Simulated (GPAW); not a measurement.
Records of electronic-structure calculations. Some values are withheld and marked by numbers in brackets.

```
! title: Mo2C(OH)2 MXene monolayer in an electric field
! method: GPAW, PAW setups; slab in vacuum (and 2 further levels or steps)
! program: GPAW 26.7.0
! settings of one run: mode pw, cutoff 500 eV, PBE, k mesh (12, 12), fermi-dirac smearing, smearing width 0.05 eV, nbands 160, dipole on, probe 4.8 Å, vac 7 Å
! cost: 9 runs, 83 min in all on 1 thread of Arm Neoverse V1, shared host (the runs of this entry)
! notes: This run has no spin polarisation, although Mo can carry a moment. The layer’s cell and atoms come from the relaxation; spin-orbit coupling and temperature are left out.
! work function, both faces: 1.90 eV
! dipole along the normal: -1.4e-4 e Å
! induced dipole per field: [1]
! out-of-plane polarisability per area, α/(ε0 A): 12.9 Å
CELL_PARAMETERS angstrom
3.25307 0.00000 0.00000
-1.62653 2.81724 0.00000
0.00000 0.00000 20.49960
ATOMIC_POSITIONS crystal
H 0.33333 0.66667 0.34147
O 0.33333 0.66667 0.38904
Mo 0.66667 0.33333 0.45322
C 0.00000 0.00000 0.50000
Mo 0.33333 0.66667 0.54678
O 0.66667 0.33333 0.61096
H 0.66667 0.33333 0.65853
```

**Question.** What are the withheld values?

[1] induced dipole per field (Mo2C(OH)2 MXene monolayer): 0.653 e Å per V/Å. The field induces 0.653 e Å per V/Å, a polarisable thickness α/(ε0 A) of 12.9 Å beside 6.50 Å between the outermost nuclei. A perfect conductor would give the distance between its two image planes; a dielectric of thickness t gives t(1 - 1/ε).

[Logs are printed without paths, hosts, clocks, repeated set-up lines and the standing remarks that a program may print on its own settings, such as how far it seeks lower states.]

[Hosts, paths, dates, database ids (printed as entryN), source tags and the programs' standing remarks are cut or masked in the printed files.]
